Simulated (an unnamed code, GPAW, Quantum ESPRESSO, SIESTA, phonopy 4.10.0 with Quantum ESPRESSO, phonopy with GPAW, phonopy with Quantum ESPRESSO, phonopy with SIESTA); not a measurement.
**ScBiSe3 (Pm-3m): frozen phonons in the unit cell**

Aim: the zone-centre modes of ScBiSe3 (Pm-3m) from the forces on displaced atoms, in more than one program.

Main program and level: Quantum ESPRESSO 7.5; DFT PBE, plane waves, GBRV ultrasoft pseudopotentials (first level).

The structure was built from a prototype and need not be the compound's stable phase.

## Step 1: Set-up

The structure is cubic, space group Pm-3m (No. 221). The conventional cell has a = 5.296 Å, b = 5.296 Å, c = 5.296 Å, α = 90.00°, β = 90.00°, γ = 90.00°. Nearest to Bi lie 12 Se at 3.74 Å. Nearest to Sc lie 6 Se at 2.65 Å. Nearest to Se lie 2 Sc at 2.65 Å. Farther neighbours and most contacts between anions are not listed.

Coordinates:

```cif
data_structure
_symmetry_space_group_name_H-M 'P 1'
_symmetry_Int_Tables_number 1
_cell_length_a 5.2962
_cell_length_b 5.2962
_cell_length_c 5.2962
_cell_angle_alpha 90.000
_cell_angle_beta 90.000
_cell_angle_gamma 90.000
_cell_volume 148.56
loop_
_atom_site_label
_atom_site_type_symbol
_atom_site_fract_x
_atom_site_fract_y
_atom_site_fract_z
_atom_site_occupancy
Bi1 Bi 0.00000 0.00000 0.00000 1
Sc2 Sc 0.50000 0.50000 0.50000 1
Se3 Se 0.50000 0.50000 0.00000 1
Se4 Se 0.50000 0.00000 0.50000 1
Se5 Se 0.00000 0.50000 0.50000 1
```

## Step 2: A probe with smearing

A cheap run with smearing and empty bands tells whether the crystal has a gap, which sets the smearing width and the k meshes later on.

This step: DFT PBE, scalar-relativistic, plane waves, PAW; PAW set soft_1 (unnamed code).

File input.yaml:

```yaml
crystal:
  lattice:
    - [5.2962, 0.0, 0.0]
    - [0.0, 5.2962, 0.0]
    - [0.0, 0.0, 5.2962]
  atoms:
    - { symbol: Bi, position: [0.0, 0.0, 0.0] }
    - { symbol: Sc, position: [0.5, 0.5, 0.5] }
    - { symbol: Se, position: [0.5, 0.5, 0.0] }
    - { symbol: Se, position: [0.5, 0.0, 0.5] }
    - { symbol: Se, position: [0.0, 0.5, 0.5] }
kpoints:
  mp_grid: { grid: [4, 4, 4] }
hamiltonian:
  xc: pbe
  pseudopotentials: { kind: paw, paw: { folder: soft_1 } }
scf:
  occupations: { method: gaussian, width: 0.1 }
output:
  forces: true
  stress: true
  eigenvalues: true
```

Run with:

```bash
dft run input.yaml --threads 4 --pin off --max-ram 9216MiB --backend cpu --events-out ev --progress --plain --runs-dir out
```

Numbers of over 12 decimals in the logs are rounded to 6 here.

The log of the run:

```text
Engine: dft, aarch64-unknown-linux-gnu
Pseudopotentials: kind: paw
Pseudopotential: Bi, paw, valence charge 15, recommended cutoff 420 eV (normal), soft_1/Bi.paw
Pseudopotential: Sc, paw, valence charge 11, recommended cutoff 420 eV (normal), soft_1/Sc.paw
Pseudopotential: Se, paw, valence charge 16, recommended cutoff 420 eV (normal), soft_1/Se.paw
Functional definition: PBE
  parameter kappa = 0.804
  parameter beta = 0.066725
  exchange = pbe_x(kappa = kappa, mu = beta*pi^2/3)
  correlation = pbe_c(beta = beta)
Crystal: 5 atoms, lattice volume = 148.557 Å³
Basis set: ecut = 420 eV, 2945 PW (Γ), exchange–correlation on 72×72×72 points (8 copies of the dense FFT grid, shifted against one another)
Bands: 45, of which v1, the nominal top of the filled ones, is band 37 counted from 1 (36 counted from 0)
Symmetry: 48 space group operations
Space group: Pm-3m (ITA 221), of the structure as read, at distance tolerance 5.3e-5 Å
[...]
--- Forces (eV/Å), atoms counted from 1 ---
  atom   1  Bi    -0.00000000    -0.00000000     0.00000000
  atom   2  Sc     0.00000000     0.00000000     0.00000000
  atom   3  Se    -0.00000000    -0.00000000    -0.00000000
  atom   4  Se    -0.00000000     0.00000000     0.00000000
  atom   5  Se     0.00000000     0.00000000     0.00000000
  max |Σ_I F_I| component: 7.89e-30 eV/Å
--- Stress (GPa, compression-positive) ---
       -4.200681      -0.000000       0.000000
        0.000000      -4.200681      -0.000000
        0.000000      -0.000000      -4.200681
  P = ⅓ Tr σ = -4.2007 GPa (-42.007 kbar)
--- Band table (eV; the first three rows and the last of 10) ---
  k-point 0: bands = [... 33 lower, 6.0073, 6.0916, 6.0916, 6.0916, 8.3281, 8.3281, 8.3281, 8.5120, ... 3 higher]
  k-point 1: bands = [... 33 lower, 5.4365, 5.7837, 6.2107, 6.2107, 7.3737, 8.0328, 8.0328, 8.3558, ... 3 higher]
  k-point 2: bands = [... 33 lower, 5.3680, 5.5882, 6.2963, 6.4432, 6.4432, 7.5614, 7.5614, 8.3843, ... 3 higher]
  k-point 9: bands = [... 33 lower, 4.4541, 7.1365, 7.1365, 7.1365, 8.0488, 8.0488, 8.0488, 10.3908, ... 3 higher]
[key lines of the parts left out:]
SCF converged after 9 iterations
Free energy (F): -30944.709786 eV
Fermi energy:    6.718293 eV
```

Run time: 1.2 s. Hardware: 4 threads of Arm Neoverse V2, shared host; peak memory 0.49 GiB.

Worked out from the results:

- pressure: -4.201 GPa
- volume per atom: 29.71 Å³
- gap on the k-mesh: 0 eV

No gap opens on this mesh, so smearing is kept; the start stands at -4.2 GPa.

## Step 3: Relaxing the cell, Quantum ESPRESSO PBE

A level has its own equilibrium cell, which is sought here; levels that aren't relaxed below take the first one's cell. Plane waves with GBRV ultrasoft potentials: the basis doesn't move with the atoms and converges with the cutoff.

This step: DFT PBE, plane waves, GBRV ultrasoft pseudopotentials (Quantum ESPRESSO 7.5).

File relax.py:

```python
import os
import numpy as np
from ase.io import read, write
from ase.calculators.espresso import Espresso, EspressoProfile
from ase.constraints import FixSymmetry
from ase.optimize import BFGS
from ase.filters import FrechetCellFilter

def calculator(label):
    return Espresso(profile=EspressoProfile(command='mpirun -n 4 pw.x -nk 4', pseudo_dir=os.path.abspath('pseudo')), directory=label,
                    pseudopotentials={'Bi': 'Bi.upf', 'Sc': 'Sc.upf', 'Se': 'Se.upf'}, kpts=(8, 8, 8),
                    input_data=dict(ecutwfc=54.0, ecutrho=324.0, occupations='smearing', smearing='fd', degauss=0.00735, conv_thr=1e-10,
                                    mixing_beta=0.7, electron_maxstep=200, tprnfor=True, tstress=True, disk_io='none'))

atoms = read('POSCAR')
atoms.set_constraint(FixSymmetry(atoms, symprec=1e-3))
atoms.calc = calculator('relax')
opt = BFGS(FrechetCellFilter(atoms), trajectory='relax.traj')
if not opt.run(fmax=0.002, steps=80):
    raise RuntimeError('relaxation not converged')
print('cell', atoms.cell.cellpar().round(4), 'volume per atom', round(atoms.get_volume() / len(atoms), 4))
```

File POSCAR:

```
Bi Sc Se
 1.0000000000000000
     5.2961999999999998    0.0000000000000000    0.0000000000000000
     0.0000000000000000    5.2961999999999998    0.0000000000000000
     0.0000000000000000    0.0000000000000000    5.2961999999999998
 Bi  Sc  Se 
   1   1   3
Direct
  0.0000000000000000  0.0000000000000000  0.0000000000000000
  0.4999999999999999  0.4999999999999999  0.4999999999999999
  0.4999999999999999  0.4999999999999999  0.0000000000000000
  0.4999999999999999  0.0000000000000000  0.4999999999999999
  0.0000000000000000  0.4999999999999999  0.4999999999999999
```

Run with:

```bash
python relax.py
```

The log of the run:

```text
[clock times left out]
Step          Energy          fmax
BFGS:    0    -5586.206715        0.739063
BFGS:    1    -5586.229197        0.691783
BFGS:    2    -5586.371129        0.098041
BFGS:    3    -5586.373980        0.010147
BFGS:    4    -5586.373977        0.000225
cell [ 5.1421  5.1421  5.1421 90.     90.     90.    ] volume per atom 27.1923
```

Step by step:

```
step  energy less that of the first step (eV)  volume (Å³)
   1                                   0.0000       148.56
   2                                  -0.0225       147.62
   3                                  -0.1644       134.55
   4                                  -0.1673       136.11
   5                                  -0.1673       135.96
```

```
conventional cell, symmetrised  before  after  change
                         a (Å)   5.296  5.142  -2.9 %
                         b (Å)   5.296  5.142  -2.9 %
                         c (Å)   5.296  5.142  -2.9 %
              volume (Å³/atom)   29.71  27.19  -8.5 %
```

Final coordinates:

```
CELL_PARAMETERS angstrom
5.14208 0.00000 0.00000
0.00000 5.14208 0.00000
0.00000 0.00000 5.14208
ATOMIC_POSITIONS crystal
Bi 0.00000 0.00000 0.00000
Sc 0.50000 0.50000 0.50000
Se 0.50000 0.50000 0.00000
Se 0.50000 0.00000 0.50000
Se 0.00000 0.50000 0.50000
```

Numbers from this step:

* volume per atom: 27.19 Å³

The cutoff is raised for this step, since the stress converges more slowly than the forces and a low one would shrink the cell.

## Step 4: Forces on displaced atoms, Quantum ESPRESSO PBE (own cell)

At the zone centre all cells move alike, so single atoms of the unit cell are moved, by 0.01 Å along the few directions that symmetry leaves unlike.

File forces.py:

```python
import os
import numpy as np
from ase.io import read, write
from ase.calculators.espresso import Espresso, EspressoProfile
from glob import glob

def calculator(label):
    return Espresso(profile=EspressoProfile(command='mpirun -n 4 pw.x -nk 4', pseudo_dir=os.path.abspath('pseudo')), directory=label,
                    pseudopotentials={'Bi': 'Bi.upf', 'Sc': 'Sc.upf', 'Se': 'Se.upf'}, kpts=(8, 8, 8),
                    input_data=dict(ecutwfc=40.0, ecutrho=240.0, occupations='smearing', smearing='fd', degauss=0.00735, conv_thr=1e-10,
                                    mixing_beta=0.7, electron_maxstep=200, tprnfor=True, tstress=False, disk_io='none'))

forces = []
for name in sorted(glob('POSCAR-*')):
    atoms = read(name, format='vasp')
    atoms.calc = calculator(name.replace('POSCAR', 'disp'))
    forces.append(atoms.get_forces())
    print(name, 'energy', round(atoms.get_potential_energy(), 6), 'eV  largest force', round(float(abs(forces[-1]).max()), 5), 'eV/A', flush=True)
np.save('forces.npy', np.array(forces))
```

File POSCAR:

```
Bi Sc Se
 1.0000000000000000
     5.1420773999999998    0.0000000000000000    0.0000000000000000
     0.0000000000000000    5.1420773999999998    0.0000000000000000
     0.0000000000000000    0.0000000000000000    5.1420773999999998
 Bi  Sc  Se 
   1   1   3
Direct
  0.0000000000000000  0.0000000000000000  0.0000000000000000
  0.5000000000000000  0.5000000000000000  0.5000000000000000
  0.5000000000000000  0.5000000000000000  0.0000000000000000
  0.5000000000000000  0.0000000000000000  0.5000000000000000
  0.0000000000000000  0.5000000000000000  0.5000000000000000
```

File displace.py:

```python
import phonopy
from phonopy.interface.calculator import read_crystal_structure, write_supercells_with_displacements

cell, info = read_crystal_structure('POSCAR', interface_mode='vasp')
ph = phonopy.Phonopy(cell, supercell_matrix=[1, 1, 1], primitive_matrix='P')
ph.generate_displacements(distance=0.01)
write_supercells_with_displacements('vasp', ph.supercell, ph.supercells_with_displacements)
ph.save('phonopy_disp.yaml')
print(len(ph.supercells_with_displacements), 'displaced supercells of', len(ph.supercell), 'atoms')
```

Run with:

```bash
python displace.py
python forces.py
```

The log of the run:

```text
POSCAR-001 energy -5586.349015 eV  largest force 0.03633 eV/A
POSCAR-002 energy -5586.348498 eV  largest force 0.09149 eV/A
POSCAR-003 energy -5586.348584 eV  largest force 0.08451 eV/A
```

The largest force components lie between 0.036 and 0.091 eV/Å. The forces are taken at 40 Ry, well under the cutoff of the relaxation, so they carry a larger basis error.

## Step 5: From forces to phonons, Quantum ESPRESSO PBE (own cell)

Forces over shifts give the constants, symmetry fills in the rest, and the drift of the forces is removed so that the acoustic modes vanish at Γ.

File phonons.py:

```python
import numpy as np
import phonopy

ph = phonopy.load('phonopy_disp.yaml', produce_fc=False, is_nac=False)
f = np.load('forces.npy')
ph.forces = f - f.mean(axis=1, keepdims=True)
ph.produce_force_constants()
ph.symmetrize_force_constants()
ph.run_qpoints([[0, 0, 0]])
print('THz', np.round(ph.qpoints.frequencies[0], 3))
ph.set_irreps([0, 0, 0], degeneracy_tolerance=0.05)
ph.show_irreps()
```

Run with:

```bash
python phonons.py
```

The log of the run:

```text
THz [-3.13  -3.13  -3.13  -2.824 -2.824 -2.824 -1.085 -1.085 -1.085 -0.
  0.     0.     8.684  8.684  8.684]

-------------------------------
  Irreducible representations
-------------------------------
q-point: [0. 0. 0.]
Point group: m-3m
Point group at q-point: m-3m

Original rotation matrices:

     1         2         3         4         5         6
 --------  --------  --------  --------  --------  --------
  1  0  0  -1  0  0   0 -1  0   0  1  0  -1  0  0   1  0  0
  0  1  0   0 -1  0   1  0  0  -1  0  0   0 -1  0   0  1  0
  0  0  1   0  0 -1   0  0  1   0  0 -1   0  0  1   0  0 -1

     7         8         9        10        11        12
 --------  --------  --------  --------  --------  --------
  0  1  0   0 -1  0   1  0  0  -1  0  0   0 -1  0   0  1  0
 -1  0  0   1  0  0   0 -1  0   0  1  0  -1  0  0   1  0  0
  0  0  1   0  0 -1   0  0 -1   0  0  1   0  0 -1   0  0  1

    13        14        15        16        17        18
 --------  --------  --------  --------  --------  --------
 -1  0  0   1  0  0   0  1  0   0 -1  0   0  0  1   0  0 -1
  0  1  0   0 -1  0   1  0  0  -1  0  0   1  0  0  -1  0  0
  0  0 -1   0  0  1   0  0 -1   0  0  1   0  1  0   0 -1  0

    19        20        21        22        23        24
 --------  --------  --------  --------  --------  --------
  0  0  1   0  0 -1   0  0  1   0  0 -1   0  0  1   0  0 -1
  0 -1  0   0  1  0  -1  0  0   1  0  0   0  1  0   0 -1  0
  1  0  0  -1  0  0   0 -1  0   0  1  0  -1  0  0   1  0  0

    25        26        27        28        29        30
 --------  --------  --------  --------  --------  --------
  0  0 -1   0  0  1   0  0 -1   0  0  1   0  0 -1   0  0  1
  1  0  0  -1  0  0   0 -1  0   0  1  0  -1  0  0   1  0  0
  0 -1  0   0  1  0  -1  0  0   1  0  0   0  1  0   0 -1  0

    31        32        33        34        35        36
 --------  --------  --------  --------  --------  --------
  0  0 -1   0  0  1   0  1  0   0 -1  0   1  0  0  -1  0  0
[...]
37        38        39        40        41        42
 --------  --------  --------  --------  --------  --------
[...]
43        44        45        46        47        48
 --------  --------  --------  --------  --------  --------
[...]
Transformation matrix:

 1.000  0.000  0.000
 0.000  1.000  0.000
 0.000  0.000  1.000

Rotation matrices after transformation matrix:

     E         i        C4        S4       C4^2       sgh
 --------  --------  --------  --------  --------  --------
[...]
C4        S4       C4^2       sgh       C2        sgd
 --------  --------  --------  --------  --------  --------
[...]
C4^2       sgh       C2        sgd       C3        S6
 --------  --------  --------  --------  --------  --------
[...]
C2        sgd       C3        S6        C4        S4
 --------  --------  --------  --------  --------  --------
[...]
C3        S6        C2        sgd       C3        S6
 --------  --------  --------  --------  --------  --------
[...]
C4        S4        C3        S6        C4        S4
 --------  --------  --------  --------  --------  --------
[...]
0  1  0   0 -1  0   0  0  1   0  0 -1   0  0  1   0  0 -1
  1  0  0  -1  0  0   1  0  0  -1  0  0   0 -1  0   0  1  0

    C3        S6        C2        sgd       C3        S6
 --------  --------  --------  --------  --------  --------
  0 -1  0   0  1  0  -1  0  0   1  0  0   0 -1  0   0  1  0
  0  0  1   0  0 -1   0  0  1   0  0 -1   0  0 -1   0  0  1
 -1  0  0   1  0  0   0  1  0   0 -1  0   1  0  0  -1  0  0

    C2        sgd       C3        S6        C4        S4
 --------  --------  --------  --------  --------  --------
 -1  0  0   1  0  0   0  1  0   0 -1  0   1  0  0  -1  0  0
  0  0 -1   0  0  1   0  0 -1   0  0  1   0  0 -1   0  0  1
  0 -1  0   0  1  0  -1  0  0   1  0  0   0  1  0   0 -1  0

Character table:

  1 (  -3.130): T1u
    ( 3,   0.0) ( 3, 180.0) ( 1,   0.0) ( 1, 180.0) ( 1, 180.0) ( 1,   0.0)
    ( 1,   0.0) ( 1, 180.0) ( 1, 180.0) ( 1,   0.0) ( 1, 180.0) ( 1,   0.0)
    ( 1, 180.0) ( 1,   0.0) ( 1, 180.0) ( 1,   0.0) ( 0,   0.0) ( 0,   0.0)
    ( 1, 180.0) ( 1,   0.0) ( 0,   0.0) ( 0,   0.0) ( 1,   0.0) ( 1, 180.0)
    ( 0,   0.0) ( 0,   0.0) ( 1, 180.0) ( 1,   0.0) ( 0,   0.0) ( 0,   0.0)
    ( 1,   0.0) ( 1, 180.0) ( 0,   0.0) ( 0,   0.0) ( 1,   0.0) ( 1, 180.0)
    ( 0,   0.0) ( 0,   0.0) ( 1, 180.0) ( 1,   0.0) ( 0,   0.0) ( 0,   0.0)
    ( 1, 180.0) ( 1,   0.0) ( 0,   0.0) ( 0,   0.0) ( 1,   0.0) ( 1, 180.0)

  4 (  -2.824): T2u
    ( 3,   0.0) ( 3, 180.0) ( 1, 180.0) ( 1,   0.0) ( 1, 180.0) ( 1,   0.0)
    ( 1, 180.0) ( 1,   0.0) ( 1, 180.0) ( 1,   0.0) ( 1,   0.0) ( 1, 180.0)
    ( 1, 180.0) ( 1,   0.0) ( 1,   0.0) ( 1, 180.0) ( 0,   0.0) ( 0,   0.0)
    ( 1,   0.0) ( 1, 180.0) ( 0,   0.0) ( 0,   0.0) ( 1, 180.0) ( 1,   0.0)
    ( 0,   0.0) ( 0,   0.0) ( 1,   0.0) ( 1, 180.0) ( 0,   0.0) ( 0,   0.0)
    ( 1, 180.0) ( 1,   0.0) ( 0,   0.0) ( 0,   0.0) ( 1, 180.0) ( 1,   0.0)
    ( 0,   0.0) ( 0,   0.0) ( 1,   0.0) ( 1, 180.0) ( 0,   0.0) ( 0,   0.0)
    ( 1,   0.0) ( 1, 180.0) ( 0,   0.0) ( 0,   0.0) ( 1, 180.0) ( 1,   0.0)

  7 (  -1.085): T1u
[...]
10 (   0.000): T1u
[...]
13 (   8.684): T1u
    ( 3,   0.0) ( 3, 180.0) ( 1,   0.0) ( 1, 180.0) ( 1, 180.0) ( 1,   0.0)
    ( 1,   0.0) ( 1, 180.0) ( 1, 180.0) ( 1,   0.0) ( 1, 180.0) ( 1,   0.0)
    ( 1, 180.0) ( 1,   0.0) ( 1, 180.0) ( 1,   0.0) ( 0,   0.0) ( 0,   0.0)
    ( 1, 180.0) ( 1,   0.0) ( 0,   0.0) ( 0,   0.0) ( 1,   0.0) ( 1, 180.0)
    ( 0,   0.0) ( 0,   0.0) ( 1, 180.0) ( 1,   0.0) ( 0,   0.0) ( 0,   0.0)
    ( 1,   0.0) ( 1, 180.0) ( 0,   0.0) ( 0,   0.0) ( 1,   0.0) ( 1, 180.0)
    ( 0,   0.0) ( 0,   0.0) ( 1, 180.0) ( 1,   0.0) ( 0,   0.0) ( 0,   0.0)
    ( 1, 180.0) ( 1,   0.0) ( 0,   0.0) ( 0,   0.0) ( 1,   0.0) ( 1, 180.0)
```

Worked out from the results:

| Item | Value |
| --- | --- |
| highest optical zone-centre mode (no LO-TO term) | 289.7 cm⁻¹ |
| lowest optical zone-centre mode | -104.4 cm⁻¹ |

No LO-TO term; unit eigenvectors of the mass-weighted matrix. The modes at Γ (shares of kinetic energy by element, %) (negative means imaginary):

```
mode  frequency (cm⁻¹)  symmetry  Bi %  Sc %  Se %
   1            -104.4       T1u    41     1    58
   2            -104.4       T1u    41     1    58
   3            -104.4       T1u    41     1    58
   4             -94.2       T2u     0     0   100
   5             -94.2       T2u     0     0   100
   6             -94.2       T2u     0     0   100
   7             -36.2       T1u    16    41    43
   8             -36.2       T1u    16    41    43
   9             -36.2       T1u    16    41    43
  10               0.0       T1u    43     9    48
  11               0.0       T1u    43     9    48
  12               0.0       T1u    43     9    48
  13             289.7       T1u     0    49    51
  14             289.7       T1u     0    49    51
  15             289.7       T1u     0    49    51
```

Displacements in mode 2 (-104.4 cm⁻¹), the largest set to 1:
```
Bi1  0.07  0.29  0.74
Sc2  0.02  0.09  0.23
Se3 -0.09 -0.40 -0.07
Se4 -0.09 -0.03 -1.00
Se5 -0.01 -0.40 -1.00
```

Displacements in mode 14 (289.7 cm⁻¹), the largest set to 1:
```
Bi1  0.00  0.00  0.00
Sc2  0.00  0.29 -1.00
Se3  0.00  0.03  0.76
Se4  0.00 -0.22 -0.09
Se5  0.00  0.03 -0.09
```

The lowest optical mode at Γ is imaginary, 104i cm⁻¹.

## Step 6: The level's own cell, GPAW PBE

A level has its own equilibrium cell, which is sought here; levels that aren't relaxed below take the first one's cell. Plane waves don't move with the atoms and converge with the cutoff; the PAW setups add fixed atomic parts.

This step: DFT PBE, scalar-relativistic, plane waves, GPAW PAW setups (GPAW 26.7.0).

File relax.py:

```python
import os
import numpy as np
from ase.io import read, write
from gpaw import GPAW, PW, FermiDirac
from ase.constraints import FixSymmetry
from ase.optimize import BFGS
from ase.filters import FrechetCellFilter

def calculator(label):
    return GPAW(mode=PW(650), xc='PBE', kpts={'size': (8, 8, 8), 'gamma': True}, occupations=FermiDirac(0.1),
                convergence={'forces': 1e-4, 'density': 1e-7}, maxiter=200, txt=label + '.txt')

atoms = read('POSCAR')
atoms.set_constraint(FixSymmetry(atoms, symprec=1e-3))
atoms.calc = calculator('relax')
opt = BFGS(FrechetCellFilter(atoms), trajectory='relax.traj')
if not opt.run(fmax=0.002, steps=80):
    raise RuntimeError('relaxation not converged')
print('cell', atoms.cell.cellpar().round(4), 'volume per atom', round(atoms.get_volume() / len(atoms), 4))
```

POSCAR is that of step 4.

Run with:

```bash
mpirun -n 4 gpaw python relax.py
```

The log of the run:

```text
[clock times left out]
Step          Energy          fmax
BFGS:    0      -22.354794        0.002351
BFGS:    1      -22.354794        0.002160
BFGS:    2      -22.354795        0.000037
cell [ 5.1417  5.1417  5.1417 90.     90.     90.    ] volume per atom 27.1855
cell [ 5.1417  5.1417  5.1417 90.     90.     90.    ] volume per atom 27.1855
cell [ 5.1417  5.1417  5.1417 90.     90.     90.    ] volume per atom 27.1855
cell [ 5.1417  5.1417  5.1417 90.     90.     90.    ] volume per atom 27.1855
```

Little changed from the start: no atom moved by 0.005 Å and no cell edge by 0.1 %.

Its volume is that of the first level within 0.05 %. The cutoff is raised for this step, since the stress converges more slowly than the forces and a low one would shrink the cell.

[end of part 1 of 3]

[Host names and launcher messages were left out of these logs when they were recorded.]

[Logs are printed without paths, hosts, clocks, repeated set-up lines and the standing remarks that a program may print on its own settings, such as how far it seeks lower states.]

[Hosts, paths, dates, database ids (printed as entryN), source tags and the programs' standing remarks are cut or masked in the printed files.]
